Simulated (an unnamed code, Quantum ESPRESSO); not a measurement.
# Band edges of 1T-ZrSSe, 1 layer under strain, part 2 of 2

How do the band edges of 1T-ZrSSe, 1 layer move against the vacuum when the sheet is stretched?

Quantum ESPRESSO 7.5; plane-wave DFT, PBE, GBRV ultrasoft pseudopotentials; geometry by the unnamed code with PAW datasets.

So far: The structure; Geometry from the unnamed code.

**3. The script**

Under ESM bc1 levels count from the vacuum, or from the mean of the two vacuum levels where the sheet has a dipole, so band edges at unlike strains can be compared.

Level of this step: plane-wave DFT, PBE, GBRV ultrasoft pseudopotentials (Quantum ESPRESSO 7.5).

File run.py:

```python
import json
import numpy as np
from ase import Atoms
from ase.calculators.espresso import Espresso, EspressoProfile

profile = EspressoProfile(command='mpirun -n 4 pw.x -nk 4', pseudo_dir='../pseudo')
pseudopotentials = {'S': 's_pbe_v1.4.uspp.F.UPF', 'Se': 'se_pbe_v1.uspp.F.UPF', 'Zr': 'zr_pbe_v1.uspp.F.UPF'}
system = {'ecutwfc': 40, 'ecutrho': 200, 'occupations': 'smearing', 'smearing': 'fd', 'degauss': 0.002}


def calculator(name, kpts, **extra):
    data = dict(control=dict(tprnfor=True, verbosity='high', disk_io='none'),
                system=system | extra,
                electrons=dict(conv_thr=1e-09, mixing_beta=0.4, mixing_mode='plain',
                               electron_maxstep=100))
    return Espresso(profile=profile, directory=name, pseudopotentials=pseudopotentials, kpts=kpts, input_data=data)


def centre(atoms):
    z = atoms.positions[:, 2]
    atoms.positions[:, 2] -= (z.max() + z.min()) / 2  # ESM wants the slab about z = 0
    return atoms

sheet = Atoms(
    ['Se', 'Zr', 'S'],
    scaled_positions=[
        [0.6666666667, 0.3333333333, 0.4172698593],
        [0.0000000000, 0.0000000000, 0.5068198217],
        [0.3333333333, 0.6666666667, 0.5826609523]],
    cell=[
        [3.741649300450, 0.000000000000, 0.000000000000],
        [-1.870824650225, 3.240363346242, 0.000000000000],
        [0.000000000000, 0.000000000000, 18.302257780000]],
    pbc=True)

rows = []
for strain in [-0.03, -0.015, 0.0, 0.015, 0.03]:
    atoms = sheet.copy()
    atoms.set_cell(sheet.cell.array * [[1 + strain], [1 + strain], [1]], scale_atoms=True)
    atoms = centre(atoms)
    atoms.calc = calculator(f's{strain:+.3f}', (12, 12, 1), assume_isolated='esm', esm_bc='bc1', nbnd=16)
    energy = atoms.get_potential_energy()
    levels = np.array([atoms.calc.get_eigenvalues(kpt=i) for i in range(len(atoms.calc.get_ibz_k_points()))])
    top, bottom = levels[:, 11].max(), levels[:, 12].min()
    direct = (levels[:, 12] - levels[:, 11]).min()
    rows.append([strain, energy, top, bottom, direct])
    print(f'strain {strain:+.3f}: E = {energy:.5f} eV, valence top {top:.3f}, conduction bottom {bottom:.3f}, '
          f'gap {bottom - top:.3f}, least direct gap {direct:.3f} eV')

x, energy, top, bottom, direct = np.array(rows).T
area = np.linalg.norm(np.cross(*sheet.cell[:2]))
stiffness = np.polyfit(x, energy, 2)[0] / area * 16.0218  # C11 + C12, heights clamped
print(f'valence and conduction edges move by {np.polyfit(x, top, 1)[0]:.2f} and {np.polyfit(x, bottom, 1)[0]:.2f} eV per unit biaxial strain')
print(f'C11 + C12 with clamped heights: {stiffness:.1f} N/m')
json.dump(dict(rows=rows, stiffness=stiffness), open('result.json', 'w'))
```

Run with:

```console
$ OMP_NUM_THREADS=1 python run.py
```

Output:

```text
strain -0.030: E = -2274.45157 eV, valence top -5.629, conduction bottom -5.140, gap 0.489, least direct gap 1.200 eV
strain -0.015: E = -2274.51910 eV, valence top -5.755, conduction bottom -5.134, gap 0.621, least direct gap 1.235 eV
strain +0.000: E = -2274.53989 eV, valence top -5.869, conduction bottom -5.131, gap 0.738, least direct gap 1.264 eV
strain +0.015: E = -2274.51848 eV, valence top -5.972, conduction bottom -5.133, gap 0.839, least direct gap 1.287 eV
strain +0.030: E = -2274.45897 eV, valence top -6.065, conduction bottom -5.138, gap 0.927, least direct gap 1.305 eV
valence and conduction edges move by -7.26 and 0.04 eV per unit biaxial strain
C11 + C12 with clamped heights: 124.3 N/m
```

The input that ASE wrote for the first run, and its log:

```
&CONTROL
   verbosity        = 'high'
   tprnfor          = .true.
   disk_io          = 'none'
   pseudo_dir       = '../pseudo'
/
&SYSTEM
   nbnd             = 16
   ecutwfc          = 40
   ecutrho          = 200
   occupations      = 'smearing'
   degauss          = 0.002
   smearing         = 'fd'
   assume_isolated  = 'esm'
   esm_bc           = 'bc1'
   ntyp             = 3
   nat              = 3
   ibrav            = 0
/
&ELECTRONS
   electron_maxstep = 100
   conv_thr         = 1e-09
   mixing_mode      = 'plain'
   mixing_beta      = 0.4
/
&IONS
/
&CELL
/
&FCP
/
&RISM
/
ATOMIC_SPECIES
Se 78.971 se_pbe_v1.uspp.F.UPF
Zr 91.224 zr_pbe_v1.uspp.F.UPF
S 32.06 s_pbe_v1.4.uspp.F.UPF

K_POINTS automatic
12 12 1  0 0 0

CELL_PARAMETERS angstrom
3.62939982143650 0.00000000000000 0.00000000000000
-1.81469991071825 3.14315244585474 0.00000000000000
0.00000000000000 0.00000000000000 18.30225778000000

ATOMIC_POSITIONS angstrom
Se 1.8146999109 1.0477174818 -1.5135152093  
Zr 0.0000000000 0.0000000000 0.1254512867  
S -0.0000000002 2.0954349640 1.5135152093
```

```text
Program PWSCF v.7.5 starts
[citation notice left out]

     Parallel version (MPI & OpenMP), running on       4 processor cores
     Number of MPI processes:                 4
     Threads/MPI process:                     1

     MPI processes distributed on     1 nodes
[... 1 line left out ...]

Warning: card &CELL ignored
Warning: card &FCP ignored
Warning: card &RISM ignored

     Current dimensions of program PWSCF are:
     Max number of different atomic species (ntypx) = 10
     Max number of k-points (npk) =  40000
     Max angular momentum in pseudopotentials (lmaxx) =  4
     Message from routine setup:
     using ibrav=0 with symmetry is DISCOURAGED, use correct ibrav instead

     K-points division:     npool     =       4
     Subspace diagonalization in iterative solution of the eigenvalue problem:
     a serial algorithm will be used

     G-vector sticks info
     --------------------
     sticks:   dense  smooth     PW     G-vecs:    dense   smooth      PW
     Sum         649     511    151                67415    48037    7907

     Using Slab Decomposition

     bravais-lattice index     =            0
     lattice parameter (alat)  =       6.8586  a.u.
     unit-cell volume          =    1408.9693 (a.u.)^3
     number of atoms/cell      =            3
     number of atomic types    =            3
     number of electrons       =        24.00
     number of Kohn-Sham states=           16
     kinetic-energy cutoff     =      40.0000  Ry
     charge density cutoff     =     200.0000  Ry
     scf convergence threshold =      1.0E-09
     mixing beta               =       0.4000
     number of iterations used =            8  plain     mixing
     Exchange-correlation=  SLA  PW   PBX  PBC
                           (   1   4   3   4   0   0   0)

     Effective Screening Medium Method
     =================================
     Boundary Conditions: Vacuum-Slab-Vacuum
     total charge in unit cell        =   0.0000
     grid points for fit at edges     =        4

[... 10 lines left out ...]
     PseudoPot. # 1 for Se read from file:
     ../pseudo/se_pbe_v1.uspp.F.UPF
     Pseudo is Ultrasoft + core correction, Zval =  6.0
     Generated by new atomic code, or converted to UPF format
     Using radial grid of  877 points,  6 beta functions with:
                l(1) =   0
                l(2) =   0
                l(3) =   1
                l(4) =   1
                l(5) =   2
                l(6) =   2
     Q(r) pseudized with  8 coefficients,  rinner =    1.300   1.300   1.300
                                                       1.300   1.300

     PseudoPot. # 2 for Zr read from file:
     ../pseudo/zr_pbe_v1.uspp.F.UPF
     Pseudo is Ultrasoft + core correction, Zval = 12.0
     Generated by new atomic code, or converted to UPF format
     Using radial grid of  887 points,  6 beta functions with:
                l(1) =   0
                l(2) =   0
[... 488 lines left out ...]

     End of self-consistent calculation

          k = 0.0000 0.0000 0.0000 (  5949 PWs)   bands (ev):

   -54.8331 -32.9363 -32.7721 -32.7721 -18.8199 -17.7197 -10.0593  -8.6642
    -8.6642  -7.0531  -5.6293  -5.6293  -4.4296  -4.4296  -3.6909  -0.7763

     occupation numbers
     1.0000   1.0000   1.0000   1.0000   1.0000   1.0000   1.0000   1.0000
     1.0000   1.0000   0.9998   0.9998   0.0000   0.0000   0.0000   0.0000

[... 108 lines left out ...]

     the Fermi energy is    -5.3939 ev

!    total energy              =    -167.16912183 Ry
     estimated scf accuracy    <          5.1E-11 Ry
     smearing contrib. (-TS)   =      -0.00000020 Ry
     internal energy E=F+TS    =    -167.16912163 Ry

     The total energy is F=E-TS. E is the sum of the following terms:
     one-electron contribution =     442.02551256 Ry
     hartree contribution      =    -224.16143674 Ry
     xc contribution           =     -56.04046067 Ry
     ewald contribution        =    -328.99273679 Ry

     convergence has been achieved in  21 iterations

     negative rho (up, down):  6.324E-02 0.000E+00

     Forces acting on atoms (cartesian axes, Ry/au):

     atom    1 type  1   force =     0.00000000    0.00000000   -0.02168214
     atom    2 type  2   force =     0.00000000    0.00000000   -0.00200117
     atom    3 type  3   force =     0.00000000   -0.00000000    0.02377347
     The non-local contrib.  to forces
     atom    1 type  1   force =     0.00000000    0.00000000    0.17679755
     atom    2 type  2   force =     0.00000000   -0.00000000   -0.03784067
     atom    3 type  3   force =     0.00000000    0.00000000   -0.05486506
     The ionic contribution  to forces
     atom    1 type  1   force =    -0.00000000    0.00000000  -31.06841909
     atom    2 type  2   force =    -0.00000000   -0.00000000    1.20708268
     atom    3 type  3   force =     0.00000000   -0.00000000   29.86133641
     The local contribution  to forces
     atom    1 type  1   force =    -0.00000000    0.00000000   30.88562231
     atom    2 type  2   force =    -0.00000000   -0.00000000   -1.17379489
     atom    3 type  3   force =     0.00000000   -0.00000000  -29.78485622
     The core correction contribution to forces
     atom    1 type  1   force =     0.00000000   -0.00000000   -0.01568022
     atom    2 type  2   force =     0.00000000   -0.00000000    0.00255027
     atom    3 type  3   force =    -0.00000000    0.00000000    0.00214696
     The Hubbard contrib.    to forces
     atom    1 type  1   force =     0.00000000    0.00000000    0.00000000
     atom    2 type  2   force =     0.00000000    0.00000000    0.00000000
     atom    3 type  3   force =     0.00000000    0.00000000    0.00000000
     The SCF correction term to forces
     atom    1 type  1   force =     0.00000000    0.00000000   -0.00000268
     atom    2 type  2   force =     0.00000000   -0.00000000    0.00000144
     atom    3 type  3   force =     0.00000000   -0.00000000    0.00001138

     Total force =     0.032238     Total SCF correction =     0.000012
     Message from routine punch:
     Nothing written, as per user request (disk_io='none')

[... 1 line left out ...]

[... 1 line left out ...]

[... 1 line left out ...]

[... 3 lines left out ...]

[... 1 line left out ...]

[... 2 lines left out ...]

[... 1 line left out ...]

[... 1 line left out ...]

=------------------------------------------------------------------------------=
   JOB DONE.
=------------------------------------------------------------------------------=
```

Numbers from this step:

```
biaxial stiffness : 124.3 N/m
```

Table of band edge from the vacuum level by biaxial strain:

```tsv
biaxial strain (%)	valence top (eV)	conduction bottom (eV)
-3.00	-5.63	-5.14
-1.50	-5.75	-5.13
0.00	-5.87	-5.13
1.50	-5.97	-5.13
3.00	-6.07	-5.14
```

Table of gap by biaxial strain:

```tsv
biaxial strain (%)	on the mesh (eV)	least direct (eV)
-3.00	0.489	1.20
-1.50	0.621	1.24
0.00	0.738	1.26
1.50	0.839	1.29
3.00	0.927	1.30
```

Energy over the lowest against biaxial strain:

```tsv
biaxial strain (%)	energy over the lowest (meV)
-3.00	88.3
-1.50	20.8
0.00	0
1.50	21.4
3.00	80.9
```

**4. Running the series: PBE, PseudoDojo norm-conserving**

Level of this step: plane-wave DFT, PBE, PseudoDojo norm-conserving pseudopotentials (Quantum ESPRESSO 7.5).

run.py, as its differences from the input of step 3:

```diff
@@ -6,4 +6,4 @@
 profile = EspressoProfile(command='mpirun -n 4 pw.x -nk 4', pseudo_dir='../pseudo')
-pseudopotentials = {'S': 's_pbe_v1.4.uspp.F.UPF', 'Se': 'se_pbe_v1.uspp.F.UPF', 'Zr': 'zr_pbe_v1.uspp.F.UPF'}
-system = {'ecutwfc': 40, 'ecutrho': 200, 'occupations': 'smearing', 'smearing': 'fd', 'degauss': 0.002}
+pseudopotentials = {'S': 'S.dojo-sr-pbe-0.4.1-standard.upf', 'Se': 'Se.dojo-sr-pbe-0.4.1-standard.upf', 'Zr': 'Zr.dojo-sr-pbe-0.4.1-standard.upf'}
+system = {'ecutwfc': 78, 'ecutrho': 312, 'occupations': 'smearing', 'smearing': 'fd', 'degauss': 0.002}
 
@@ -40,7 +40,7 @@
     atoms = centre(atoms)
-    atoms.calc = calculator(f's{strain:+.3f}', (12, 12, 1), assume_isolated='esm', esm_bc='bc1', nbnd=16)
+    atoms.calc = calculator(f's{strain:+.3f}', (12, 12, 1), assume_isolated='esm', esm_bc='bc1', nbnd=21)
     energy = atoms.get_potential_energy()
     levels = np.array([atoms.calc.get_eigenvalues(kpt=i) for i in range(len(atoms.calc.get_ibz_k_points()))])
-    top, bottom = levels[:, 11].max(), levels[:, 12].min()
-    direct = (levels[:, 12] - levels[:, 11]).min()
+    top, bottom = levels[:, 16].max(), levels[:, 17].min()
+    direct = (levels[:, 17] - levels[:, 16]).min()
     rows.append([strain, energy, top, bottom, direct])
```

Run with:

```console
$ OMP_NUM_THREADS=1 python run.py
```

Output:

```text
strain -0.030: E = -4981.06841 eV, valence top -5.635, conduction bottom -5.151, gap 0.484, least direct gap 1.194 eV
strain -0.015: E = -4981.13737 eV, valence top -5.761, conduction bottom -5.144, gap 0.617, least direct gap 1.230 eV
strain +0.000: E = -4981.15947 eV, valence top -5.875, conduction bottom -5.141, gap 0.734, least direct gap 1.259 eV
strain +0.015: E = -4981.13928 eV, valence top -5.978, conduction bottom -5.142, gap 0.836, least direct gap 1.282 eV
strain +0.030: E = -4981.08094 eV, valence top -6.070, conduction bottom -5.146, gap 0.924, least direct gap 1.300 eV
valence and conduction edges move by -7.25 and 0.07 eV per unit biaxial strain
C11 + C12 with clamped heights: 124.6 N/m
```

Read from the output:

```
biaxial stiffness : 124.6 N/m
```

Table of band edge from the vacuum level by biaxial strain:

```tsv
biaxial strain (%)	valence top (eV)	conduction bottom (eV)
-3.00	-5.64	-5.15
-1.50	-5.76	-5.14
0.00	-5.87	-5.14
1.50	-5.98	-5.14
3.00	-6.07	-5.15
```

Table of gap by biaxial strain:

```tsv
biaxial strain (%)	on the mesh (eV)	least direct (eV)
-3.00	0.484	1.19
-1.50	0.617	1.23
0.00	0.734	1.26
1.50	0.836	1.28
3.00	0.924	1.30
```

The energy over the lowest by biaxial strain:

```tsv
biaxial strain (%)	energy over the lowest (meV)
-3.00	91.1
-1.50	22.1
0.00	0
1.50	20.2
3.00	78.5
```

**5. Worked from the printed numbers**

Under equal strain ε in the plane, E = A (C11 + C12) ε². From the points at ±1.5 %: d²E/dε² = (20.79 + 21.41 − 2 × 0.00) meV / 0.015² = 188 eV, and 188/(2 × 12.124 Å²) × 16.02 = 124 N/m.

**6. Summary of results**

| Item | Value |
| --- | --- |
| C11 + C12, heights clamped, PBE, GBRV ultrasoft | 124 N/m |
| gap on the mesh at zero strain, PBE, GBRV ultrasoft | 0.74 eV |
| valence top below the vacuum at zero strain, PBE, GBRV ultrasoft | 5.87 eV |
| shift of the valence top per unit biaxial strain, PBE, GBRV ultrasoft | -7.3 eV |
| shift of the conduction bottom per unit biaxial strain, PBE, GBRV ultrasoft | 0.0 eV |
| C11 + C12, heights clamped, PBE, PseudoDojo norm-conserving | 125 N/m |
| gap on the mesh at zero strain, PBE, PseudoDojo norm-conserving | 0.73 eV |
| valence top below the vacuum at zero strain, PBE, PseudoDojo norm-conserving | 5.87 eV |
| shift of the valence top per unit biaxial strain, PBE, PseudoDojo norm-conserving | -7.2 eV |
| shift of the conduction bottom per unit biaxial strain, PBE, PseudoDojo norm-conserving | 0.1 eV |

**Reading.** The sheet's biaxial stiffness comes to 124 N/m and its gap at zero strain to 0.74 eV (PBE, GBRV ultrasoft). From −3 % to +3 % the gap on the mesh goes from 0.49 to 0.93 eV; it is indirect at every strain. Heights are clamped under strain, which makes a sheet with several atomic planes too stiff. Semilocal gaps are too small. Spin-orbit coupling is left out; depending on the atoms that carry the levels of interest, it can split and shift them by tens to hundreds of meV.

[Logs are printed without paths, hosts, clocks, repeated set-up lines and the standing remarks that a program may print on its own settings, such as how far it seeks lower states.]

[Hosts, paths, dates, database ids (printed as entryN), source tags and the programs' standing remarks are cut or masked in the printed files.]

[Maps of the electrostatic potential energy from the unnamed code leave out the sawtooth potential of an applied field or a dipole correction, so their vacuum need not be flat; planar profiles and work functions include it.]
